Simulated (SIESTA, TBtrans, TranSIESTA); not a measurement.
# Al(111) with the stacking steps - - - -: electron transport, part 2 of 3

A study of how the conductance of Al(111) with the stacking steps - - - - changes with the level of theory. The current runs along the third cell vector; the first and last atoms are layers of the leads.

SIESTA 5.4.2, TranSIESTA 5.4.2 and TBtrans 5.4.2; PBE, numerical atomic orbitals (DZP), PseudoDojo norm-conserving files converted to PSML; other levels are named step by step (the session's first sound run).

So far. Step 2 (One principal layer of the lead): SIESTA lists orbital radii in bohr. The longest on the lead's atoms, 7.97 bohr, is 4.22 Å, so two such orbitals overlap up to 8.43 Å; the nearest atoms of layers two apart are 9.47 Å apart. The projectors of the pseudopotentials let the Hamiltonian reach a little farther than the overlap. Step 3 (Self-consistent junction, 0 V, case PBE, DZP): The open region is not held to a fixed charge; it ends 6.0e-4 electron over neutrality, which is small.

## Step 4: Transmission at zero bias, case PBE, DZP

This step: PBE, numerical atomic orbitals (DZP), PseudoDojo norm-conserving files converted to PSML; open system by non-equilibrium Green functions (TBtrans 5.4.2).

With the Hamiltonian fixed, the transmission follows on an energy grid along the real axis; no further self-consistency is needed.

Contents of TBT.fdf:

```
TS.Voltage 0 eV
%block TBT.k
  18 0 0 0.0
  0 18 0 0.0
  0 0 1 0.0
%endblock TBT.k
%block TBT.Contour.line
  from -1.02 eV to 1.02 eV
  delta 0.04 eV
  method mid-rule
%endblock TBT.Contour.line
TBT.T.Bulk true
TBT.DOS.Gf true
TBT.T.Eig 0
TBT.Elecs.Eta 0.0001 eV
%include DEV.fdf
```

Command:

```
$ OMP_NUM_THREADS=1 mpirun -n 4 tbtrans TBT.fdf > dzp.tbt0.out
```

Log:

```text
[set-up: chosen lines alone; mixer, timer, moment and ruler lines and repeats of a warning are left out throughout]
                           *  WELCOME TO TBtrans  *
reinit: Reading from file TBT.fdf
reinit: System Label: DEV
tbt: Number of transport k-points = 164
tbt: Electronic temperature (reference)             =  300.0000 K
tbt: No applied bias
tbt:           >> Electrodes <<
tbt: >> Left
tbt:   Chemical shift                               =    0.000000 eV
tbt:   Electronic temperature                       =  300.000000 K
tbt:   Electrode self-energy imaginary Eta          =  0.1000E-03 eV
tbt: >> Right
tbt:   Chemical shift                               =    0.000000 eV
tbt:   Electronic temperature                       =  300.000000 K
tbt:   Electrode self-energy imaginary Eta          =  0.1000E-03 eV
ts:              >> TBtrans contour <<
 Left principal cell is extending out with 384 elements:
    Atom 3 connects with atom 1
    Orbital 37 connects with orbital 11
    Hamiltonian value: |H(37,6368)|@R=2 =  0.108E-06 eV
    Overlap          :  S(37,6368)|@R=2 =   0.00
 Right principal cell is extending out with 384 elements:
    Atom 1 connects with atom 3
    Orbital 11 connects with orbital 37
    Hamiltonian value: |H(11,9826)|@R=-2 =  0.108E-06 eV
    Overlap          :  S(11,9826)|@R=-2 =   0.00
Region (11): [A]-device
  [ 4 -- 14 ]
  [ 1 -- 3 ]
  [ 4 -- 7 ]
  [ 15 -- 17 ]
  [ 11 -- 14 ]
Region (4): [TRI] device region
tbt: [memory] sum of electrode and sparse: 12.095 MB
tbt: Estimated file size of DEV.TBT.nc: 7.158 MB
[...]
Currents (ensure entire Fermi function window):
Left -> Right, V [V] / I [A]:  0.00000     V /  0.00000     A
Left -> Right, V [V] / P [W]:  0.00000     V /  0.00000     W
```

It took 30 s on 4 MPI ranks of Arm Neoverse V1, shared host; peak memory 0.21 GiB.

This step gave:

```yaml
transmission_at_the_fermi_level: 1.026
open_channels_of_the_lead: 1.299
conductance: 1.050 G₀
conductance_per_area: 1.15e15 S/m²
```

One spin. Table of transmission by energy, zero at the Fermi level:

| energy (eV) | transmission |
| --- | --- |
| -1.000 | 0.889 |
| -0.960 | 0.902 |
| -0.880 | 0.941 |
| -0.840 | 0.953 |
| -0.800 | 0.971 |
| -0.720 | 1.02 |
| -0.680 | 1.01 |
| -0.640 | 0.976 |
| -0.560 | 0.967 |
| -0.520 | 0.967 |
| -0.440 | 0.989 |
| -0.400 | 1.01 |
| -0.360 | 0.992 |
| -0.280 | 0.996 |
| -0.240 | 1.01 |
| -0.200 | 1.02 |
| -0.120 | 1.07 |
| -0.080 | 1.08 |
| -0.040 | 1.07 |
| 0.000 | 1.03 |
| 0.040 | 1.04 |
| 0.080 | 1.08 |
| 0.120 | 1.10 |
| 0.200 | 1.13 |
| 0.240 | 1.15 |
| 0.280 | 1.18 |
| 0.360 | 1.22 |
| 0.400 | 1.22 |
| 0.440 | 1.26 |
| 0.520 | 1.24 |
| 0.560 | 1.23 |
| 0.640 | 1.23 |
| 0.680 | 1.21 |
| 0.720 | 1.20 |
| 0.800 | 1.27 |
| 0.840 | 1.28 |
| 0.880 | 1.29 |
| 0.960 | 1.26 |
| 1.000 | 1.25 |

At the mean Fermi level; k in fractions of b1, b2. Transmission by k, the first 40 of 164 rows:

```csv
k1,k2,weight,t
-0.4444,4.23e-17,0.006173,0.9996
-0.3889,6.64e-17,0.006173,1.809
-0.3333,4.05e-17,0.006173,0.2053
-0.2778,2.93e-17,0.006173,0.9969
-0.2222,2.11e-17,0.006173,0.9999
-0.1667,2.03e-17,0.006173,0.9999
-0.1111,1.06e-17,0.006173,0.9999
-0.05556,5.28e-18,0.006173,0.9999
0,0,0.003086,0.9999
0.5,-4.75e-17,0.003086,1.924
-0.4444,0.05556,0.006173,1.916
-0.3889,0.05556,0.006173,1.863
-0.3333,0.05556,0.006173,1.428
-0.2778,0.05556,0.006173,0.4912
-0.2222,0.05556,0.006173,0.9996
-0.1667,0.05556,0.006173,0.9999
-0.1111,0.05556,0.006173,0.9999
-0.05556,0.05556,0.006173,0.9999
0,0.05556,0.006173,0.9999
0.05556,0.05556,0.006173,0.9999
0.1111,0.05556,0.006173,0.9999
0.1667,0.05556,0.006173,0.9999
0.2222,0.05556,0.006173,0.9999
0.2778,0.05556,0.006173,0.9996
0.3333,0.05556,0.006173,0.4911
0.3889,0.05556,0.006173,1.428
0.4444,0.05556,0.006173,1.863
0.5,0.05556,0.006173,1.916
-0.4444,0.1111,0.006173,1.918
-0.3889,0.1111,0.006173,0.9834
-0.3333,0.1111,0.006173,1.717
-0.2778,0.1111,0.006173,0.2381
-0.2222,0.1111,0.006173,0.9985
-0.1667,0.1111,0.006173,0.9998
-0.1111,0.1111,0.006173,0.9999
-0.05556,0.1111,0.006173,0.9999
0,0.1111,0.006173,0.9999
0.05556,0.1111,0.006173,0.9999
0.1111,0.1111,0.006173,0.9999
0.1667,0.1111,0.006173,0.9999
```

Mulliken DOS an atom, one spin over height of the atomic layer and energy from the Fermi level.

Ten even steps from '0' (0.134 states/eV) to '9' (0.256 states/eV), each cell a mean:
```
78775778899
77664666899
56766676554
45555554444
46766676553
46656566553
46656566554
45455545554
34233323453
24465643343
35543454443
45643465565
45544455665
35777774553
45656565553
35546455576
14334333331
47899987652
46644565664
13433343332
02101012220
01000001120
```
Columns: height of the atomic layer (Å) from 8.16 to 31.5; rows upwards: energy from the Fermi level (eV) from -1 to 1.

One spin. Open channels of the lead against energy, zero at the Fermi level:

```
energy (eV)  open channels of the lead
     -1.000                       1.24
     -0.960                       1.21
     -0.880                       1.21
     -0.840                       1.24
     -0.800                       1.24
     -0.720                       1.28
     -0.680                       1.28
     -0.640                       1.24
     -0.560                       1.24
     -0.520                       1.24
     -0.440                       1.28
     -0.400                       1.28
     -0.360                       1.24
     -0.280                       1.32
     -0.240                       1.28
     -0.200                       1.26
     -0.120                       1.37
     -0.080                       1.37
     -0.040                       1.37
      0.000                       1.30
      0.040                       1.30
      0.080                       1.37
      0.120                       1.37
      0.200                       1.43
      0.240                       1.43
      0.280                       1.43
      0.360                       1.45
      0.400                       1.45
      0.440                       1.48
      0.520                       1.48
      0.560                       1.48
      0.640                       1.48
      0.680                       1.48
      0.720                       1.45
      0.800                       1.48
      0.840                       1.52
      0.880                       1.60
      0.960                       1.54
      1.000                       1.54
```

One spin; device region. Table of density of states, device by energy, zero at the Fermi level; read off at these points:

```csv
energy (eV),"density of states, device (states/eV)"
-1.000,1.60
-0.920,1.64
-0.880,1.67
-0.800,1.86
-0.720,2.21
-0.640,2.23
-0.600,2.86
-0.520,1.89
-0.440,2.24
-0.400,2.28
-0.360,2.11
-0.320,2.16
-0.280,2.45
-0.240,2.39
-0.160,2.15
-0.120,2.23
-0.040,2.15
0.000,2.14
0.040,2.03
0.120,2.22
0.160,1.97
0.240,1.95
0.320,2.12
0.360,2.22
0.440,2.24
0.520,2.21
0.560,2.33
0.600,2.32
0.640,2.23
0.720,2.12
0.800,2.27
0.880,2.49
0.920,2.53
0.960,2.59
1.000,2.47
```

The conductance is 1.05 G0. By hand: With G0 = 2e²/h = 77.48 µS, G = 1.05 × 77.48 µS = 81.3 µS, a resistance of 12.3 kΩ a cell. Per area that is a resistance of 8.7e-4 Ω µm², or 0.183 fΩ m² once the contact resistance of the lead's 1.330 channels (thermal mean) is taken off.

## Step 5: Self-consistent junction, 0 V

This step: PBE, numerical atomic orbitals (TZP), PseudoDojo norm-conserving files converted to PSML; open system by non-equilibrium Green functions (TranSIESTA 5.4.2).

Changed here: basis TZP, energy shift 0.002 Ry. A smaller basis is cheaper as a rule and a larger one more complete; the conductance shows what that is worth. The electrode was run again at this level first.

Contents of DEV.fdf:

```
SystemLabel DEV
NumberOfAtoms 17
NumberOfSpecies 1
%block ChemicalSpeciesLabel
  1 13 Al
%endblock ChemicalSpeciesLabel
LatticeConstant 1.0 Ang
%block LatticeVectors
  2.856711 0.000000 0.000000
  1.428356 2.473985 0.000000
  0.000000 0.000000 39.652416
%endblock LatticeVectors
AtomicCoordinatesFormat Ang
%block AtomicCoordinatesAndAtomicSpecies
  0.000000 0.000000 1.166248 1
  1.428356 0.824662 3.498743 1
  2.856711 1.649323 5.831238 1
  0.000000 0.000000 8.163733 1
  1.428356 0.824662 10.496228 1
  2.856711 1.649323 12.828723 1
  1.428356 0.824662 15.161218 1
  0.000000 0.000000 17.493713 1
  2.856711 1.649323 19.826208 1
  1.428356 0.824662 22.158703 1
  2.856711 1.649323 24.491198 1
  0.000000 0.000000 26.823694 1
  1.428356 0.824662 29.156189 1
  2.856711 1.649323 31.488684 1
  0.000000 0.000000 33.821179 1
  1.428356 0.824662 36.153674 1
  2.856711 1.649323 38.486169 1
%endblock AtomicCoordinatesAndAtomicSpecies
XC.Functional GGA
XC.Authors PBE
PAO.BasisSize TZP
PAO.EnergyShift 0.002 Ry
PAO.SplitNorm 0.15
Mesh.Cutoff 250 Ry
ElectronicTemperature 300 K
Spin non-polarized
MaxSCFIterations 200
SCF.MustConverge true
SCF.DM.Tolerance 0.002
SCF.H.Tolerance 0.03 eV
TS.SCF.DM.Tolerance 0.0001
TS.SCF.H.Tolerance 2.205e-04 Ry
SCF.Mixer.Method Pulay
SCF.Mixer.Weight 0.05
SCF.Mixer.History 10
WriteMullikenPop 1
%block kgrid.MonkhorstPack
  10 0 0 0.0
  0 10 0 0.0
  0 0 2 0.0
%endblock kgrid.MonkhorstPack
%block TS.Elecs
  Left
  Right
%endblock TS.Elecs
%block TS.Elec.Left
  HS ELEC.TSHS
  DM-init bulk
  chemical-potential Left
  semi-inf-direction -A3
  electrode-position 1
  bulk true
  Eta 0.0001 eV
  Out-of-core true
  tbt.Out-of-core false
%endblock TS.Elec.Left
%block TS.Elec.Right
  HS ELEC.TSHS
  DM-init bulk
  chemical-potential Right
  semi-inf-direction +A3
  electrode-position end -1
  bulk true
  Eta 0.0001 eV
  Out-of-core true
  tbt.Out-of-core false
%endblock TS.Elec.Right
%block TS.ChemPots
  Left
  Right
%endblock TS.ChemPots
%block TS.ChemPot.Left
  mu V/2
  contour.eq
    begin
      C-Left
      T-Left
    end
%endblock TS.ChemPot.Left
%block TS.Contour.C-Left
  part circle
  from -30.0 eV + V/2 to -10 kT + V/2
  points 25
  method g-legendre
%endblock TS.Contour.C-Left
%block TS.Contour.T-Left
  part tail
  from prev to inf
  points 10
  method g-fermi
%endblock TS.Contour.T-Left
%block TS.ChemPot.Right
  mu -V/2
  contour.eq
    begin
      C-Right
      T-Right
    end
%endblock TS.ChemPot.Right
%block TS.Contour.C-Right
  part circle
  from -30.0 eV - V/2 to -10 kT - V/2
  points 25
  method g-legendre
%endblock TS.Contour.C-Right
%block TS.Contour.T-Right
  part tail
  from prev to inf
  points 10
  method g-fermi
%endblock TS.Contour.T-Right
TS.Elecs.Neglect.Principal true
TS.Contours.Eq.Pole 2.5 eV
%block TS.Contours.nEq
  neq
%endblock TS.Contours.nEq
%block TS.Contour.nEq.neq
  part line
  from -|V|/2 - 5 kT to |V|/2 + 5 kT
  delta 0.02 eV
  method mid-rule
%endblock TS.Contour.nEq.neq
Diag.ParallelOverK true
SaveElectrostaticPotential true
DM.UseSaveDM true
SolutionMethod transiesta
TS.Voltage 0 eV
TS.SCF.dQ.Converge false
TS.Contours.nEq.Eta 0.005 eV
```

Command:

```
$ OMP_NUM_THREADS=1 mpirun -n 4 siesta DEV.fdf > long.scf0.out
```

Log:

```text
[...]
initatomlists: Number of atoms, orbitals, and projectors:     17   289   306
siesta: k-grid: Number of k-points = 116
ts: Voltage                                         =    0.0000 Volts
Attempting to read DM, EDM from TSDE file... Failed...
Attempting to read DM from file... Failed...
InitMesh: MESH = 24 x 24 x 384 = 221184
[...]
iscf     Eharris(eV)        E_KS(eV)     FreeEng(eV)     dDmax    Ef(eV) dHmax(eV)
[...]
ts-scf:   26     4439.034680     4439.034681     4439.034681  0.000006 -6.257801  0.003614
ts-q:     0.004     8.248    -0.010     8.248    -0.010 -0.338E+02
ts-scf:   27     4439.034684     4439.034685     4439.034685  0.000006 -6.257801  0.003432
ts-q:     0.004     8.248    -0.010     8.248    -0.010 -0.338E+02
ts-scf:   28     4439.034687     4439.034688     4439.034688  0.000005 -6.257801  0.003260
ts-q:     0.004     8.248    -0.010     8.248    -0.010 -0.338E+02
ts-scf:   29     4439.034731     4439.034747     4439.034747  0.000099 -6.257801  0.000004
[...]
SCF Convergence by DM+H criterion
max |DM_out - DM_in|         :     0.0000993778
max |H_out - H_in|      (eV) :     0.0000041979
     Q(TS) - Q(dev)          :   -33.7672450722
SCF cycle converged after 29 iterations
Total charge                  [Q]  :     17.23275
Excess charge                [dQ]  : -3.37672E+01
siesta:         Total =    4634.244870
siesta:         Fermi =      -6.257801
Job completed
```

Run time: 9.4 min. Hardware: 4 MPI ranks; peak memory 1.7 GiB.

The run finished with changed settings (basis = "TZP" and shift = 0.002); it serves as a test.

The cycle met its tolerances with 34 electrons missing, so this case is not a sound solution and its transmission is not used. The charge balance is the check that shows it.

Side by side:

```
                            quantity  this run  sound run  difference
                            orbitals       289        221          68
excess charge of the open region (e)     -33.8   6.010e-4       -33.8
```

One result that differs is the excess charge of the open region, -33.8 e against 6.0e-4 e.

## Step 6: T(E) at 0 V

This step: PBE, numerical atomic orbitals (TZP), PseudoDojo norm-conserving files converted to PSML; open system by non-equilibrium Green functions (TBtrans 5.4.2).

TBT.fdf is that of step 4.

Command:

```
$ OMP_NUM_THREADS=1 mpirun -n 4 tbtrans TBT.fdf > long.tbt0.out
```

Log:

```text
[set-up: chosen lines alone; mixer, timer, moment and ruler lines and repeats of a warning are left out throughout]
                           *  WELCOME TO TBtrans  *
reinit: Reading from file TBT.fdf
reinit: System Label: DEV
tbt: Number of transport k-points = 164
tbt: Electronic temperature (reference)             =  300.0000 K
tbt: No applied bias
tbt:           >> Electrodes <<
tbt: >> Left
tbt:   Chemical shift                               =    0.000000 eV
tbt:   Electronic temperature                       =  300.000000 K
tbt:   Electrode self-energy imaginary Eta          =  0.1000E-03 eV
tbt: >> Right
tbt:   Chemical shift                               =    0.000000 eV
tbt:   Electronic temperature                       =  300.000000 K
tbt:   Electrode self-energy imaginary Eta          =  0.1000E-03 eV
ts:              >> TBtrans contour <<
 Left principal cell is extending out with 1590 elements:
    Atom 3 connects with atom 1
    Orbital 49 connects with orbital 15
    Hamiltonian value: |H(49,8736)|@R=2 =  0.805E-02 eV
    Overlap          :  S(49,8736)|@R=2 =  0.747E-04
 Right principal cell is extending out with 1590 elements:
    Atom 1 connects with atom 3
    Orbital 15 connects with orbital 49
    Hamiltonian value: |H(15,16114)|@R=-2 =  0.805E-02 eV
    Overlap          :  S(15,16114)|@R=-2 =  0.747E-04
Region (11): [A]-device
  [ 4 -- 14 ]
  [ 1 -- 3 ]
  [ 4 -- 7 ]
  [ 15 -- 17 ]
  [ 11 -- 14 ]
Region (4): [TRI] device region
tbt: [memory] sum of electrode and sparse: 24.943 MB
tbt: Estimated file size of DEV.TBT.nc: 9.328 MB
[...]
Currents (ensure entire Fermi function window):
Left -> Right, V [V] / I [A]:  0.00000     V /  0.00000     A
Left -> Right, V [V] / P [W]:  0.00000     V /  0.00000     W
```

The job ended after 64 s (4 MPI ranks; peak memory 0.26 GiB).

The run finished with changed settings (basis = "TZP" and shift = 0.002); it serves as a test.

The cycle met its tolerances with 34 electrons missing, so this case is not a sound solution and its transmission is not used. The charge balance is the check that shows it.

The two runs compared:

| quantity | this run | sound run | difference |
| --- | --- | --- | --- |
| transmission at the Fermi level | 6.391e-5 | 1.0260 | -1.03 |
| open channels of the lead | 1.9187 | 1.2991 | 0.620 |
| conductance (G₀) | 6.566e-5 | 1.0498 | -1.05 |
| conductance per area (S/m²) | 7.199e10 | 1.151e15 | -1.2e15 |

The two runs differ clearly in the transmission at the Fermi level: 6.4e-5 against 1.03.

## Step 7: The junction at zero bias, case basis SZ

This step: PBE, numerical atomic orbitals (SZ), PseudoDojo norm-conserving files converted to PSML; open system by non-equilibrium Green functions (TranSIESTA 5.4.2).

Changed here: basis SZ. A smaller basis is cheaper as a rule and a larger one more complete; the conductance shows what that is worth. The electrode was run again at this level first.

DEV.fdf: that of step 5 with these lines changed.

```diff
@@ -34,4 +34,4 @@
 XC.Authors PBE
-PAO.BasisSize TZP
-PAO.EnergyShift 0.002 Ry
+PAO.BasisSize SZ
+PAO.EnergyShift 0.01 Ry
 PAO.SplitNorm 0.15
```

Command:

```
$ OMP_NUM_THREADS=1 mpirun -n 4 siesta DEV.fdf > sz.scf0.out
```

Log:

```text
[...]
initatomlists: Number of atoms, orbitals, and projectors:     17    68   306
siesta: k-grid: Number of k-points = 116
ts: Voltage                                         =    0.0000 Volts
Attempting to read DM, EDM from TSDE file... Failed...
Attempting to read DM from file... Failed...
InitMesh: MESH = 24 x 24 x 384 = 221184
[...]
iscf     Eharris(eV)        E_KS(eV)     FreeEng(eV)     dDmax    Ef(eV) dHmax(eV)
[...]
ts-scf:    9    -1270.355258    -1270.347309    -1270.347309  0.000409 -4.019950  0.008833
[...]
ts-scf:   11    -1270.347350    -1270.348178    -1270.348178  0.000166 -4.019950  0.008766
ts-q:    32.920     8.912     0.081     8.912     0.083 -0.365E-02
ts-scf:   12    -1270.348862    -1270.348514    -1270.348514  0.000045 -4.019950  0.001466
[...]
SCF Convergence by DM+H criterion
max |DM_out - DM_in|         :     0.0000447500
max |H_out - H_in|      (eV) :     0.0014663391
     Q(TS) - Q(dev)          :    -0.0036478193
SCF cycle converged after 12 iterations
Total charge                  [Q]  :     50.99635
Excess charge                [dQ]  : -3.64782E-03
siesta:         Total =   -1057.761452
siesta:         Fermi =      -4.019950
Job completed
```

Elapsed: 14 s, on 4 MPI ranks; peak memory 0.72 GiB.

The open region is not held to a fixed charge; it ends 0.0037 electron under neutrality, which is small.

## Step 8: Transmission at zero bias, case basis SZ

This step: PBE, numerical atomic orbitals (SZ), PseudoDojo norm-conserving files converted to PSML; open system by non-equilibrium Green functions (TBtrans 5.4.2).

TBT.fdf is that of step 6.

Command:

```
$ OMP_NUM_THREADS=1 mpirun -n 4 tbtrans TBT.fdf > sz.tbt0.out
```

Log:

```text
[set-up: chosen lines alone; mixer, timer, moment and ruler lines and repeats of a warning are left out throughout]
                           *  WELCOME TO TBtrans  *
reinit: Reading from file TBT.fdf
reinit: System Label: DEV
tbt: Number of transport k-points = 164
tbt: Electronic temperature (reference)             =  300.0000 K
tbt: No applied bias
tbt:           >> Electrodes <<
tbt: >> Left
tbt:   Chemical shift                               =    0.000000 eV
tbt:   Electronic temperature                       =  300.000000 K
[...]
Overlap          :  S(11,1959)|@R=2 =   0.00
 Right principal cell is extending out with 54 elements:
    Atom 1 connects with atom 3
    Orbital 3 connects with orbital 11
    Hamiltonian value: |H(3,3023)|@R=-2 =  0.399E-07 eV
    Overlap          :  S(3,3023)|@R=-2 =   0.00
Region (11): [A]-device
  [ 4 -- 14 ]
  [ 1 -- 3 ]
  [ 4 -- 7 ]
  [ 15 -- 17 ]
  [ 11 -- 14 ]
Region (4): [TRI] device region
tbt: [memory] sum of electrode and sparse: 1.297 MB
tbt: Estimated file size of DEV.TBT.nc: 2.275 MB
[...]
Currents (ensure entire Fermi function window):
Left -> Right, V [V] / I [A]:  0.00000     V /  0.00000     A
Left -> Right, V [V] / P [W]:  0.00000     V /  0.00000     W
```

Run time: 3.9 s. Hardware: 4 MPI ranks; peak memory 0.19 GiB.

One spin. The transmission by energy, zero at the Fermi level:

```csv
energy (eV),transmission
-1.000,0.766
-0.960,0.791
-0.880,0.813
-0.840,0.807
-0.800,0.827
-0.720,0.800
-0.680,0.806
-0.640,0.812
-0.560,0.826
-0.520,0.819
-0.440,0.827
-0.400,0.852
-0.360,0.882
-0.280,0.910
-0.240,0.913
-0.200,0.918
-0.120,0.924
-0.080,0.948
-0.040,0.914
0.000,0.937
0.040,0.943
0.080,0.955
0.120,0.960
0.200,0.961
0.240,0.980
0.280,0.996
0.360,1.03
0.400,1.05
0.440,1.06
0.520,1.06
0.560,1.06
0.640,1.07
0.680,1.09
0.720,1.11
0.800,1.12
0.840,1.13
0.880,1.15
0.960,1.14
1.000,1.17
```

The conductance is 0.935 G0, 11 % under that of the case PBE, DZP. Per area that is a resistance of 9.8e-4 Ω µm², or 0.287 fΩ m² once the contact resistance of the lead's 1.326 channels (thermal mean) is taken off.

[end of part 2 of 3]

[Logs are printed without paths, hosts, clocks, repeated set-up lines and the standing remarks that a program may print on its own settings, such as how far it seeks lower states.]

[Hosts, paths, dates, database ids (printed as entryN), source tags and the programs' standing remarks are cut or masked in the printed files.]

[The hand estimate by Mott's formula is printed only where it lies within 25 % of the full integral.]
